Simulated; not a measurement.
## Localised basis functions on rock-salt LiCl, displaced supercell (64 atoms)

The cell holds 64 atoms: 32 Li and 32 Cl. Cell: a = 10.074 Å, b = 10.074 Å, c = 10.074 Å, α = 90.0°, β = 90.0°, γ = 90.0°. It derives from LiCl (rock-salt), repeated 2×2×2. rock-salt LiCl (a = 5.14 A), 2 x 2 x 2 conventional cells, isotropic strain -2 %; every coordinate displaced by a Gaussian of 0.07 A.

| Item | Value |
| --- | --- |
| method | Kohn-Sham DFT, PBE, PAW (set soft_2), plane waves (and 3 further levels or steps) |
| program | unnamed code |
| settings of one run | cutoff 420 eV, 1×1×1 k-mesh, fixed occupations, threads 4, repeats 1×1×1 |
| cost | 10 runs, 7.7 min in all on 4 threads of Arm Neoverse V2, shared host (the runs of this entry) |
| notes | One k-point samples the zone, so gaps and level spacings can miss the band edges. The geometry was built by rule, was displaced at random and isn’t relaxed at this level: its force components are 0.20 eV/Å r.m.s. Only the Γ point is sampled, in a cell whose shortest periodic width is 10 Å. |
| free energy per atom | -643.8845 eV/atom |
| density | 2.203 g/cm³ |
| pressure | 3.248 GPa |
| r.m.s. force component | 0.1991 eV/Å |
| spacing of highest filled and lowest empty level | 6.503 eV |
| wall time of the 10 DFT runs | 7.7 min |

Against plane waves at 420 eV, the forces differ by 0.057 meV/Å (0.029 %) with support functions medium. At 64 atoms the fastest of the runs at a preset level, support functions low, takes roughly 5.7 times the time of plane waves (whose run also made extra analyses, so the like-for-like ratio is larger), in 7 SCF cycles against 7.

[Hosts, paths, dates, database ids (printed as entryN), source tags and the programs' standing remarks are cut or masked in the printed files.]
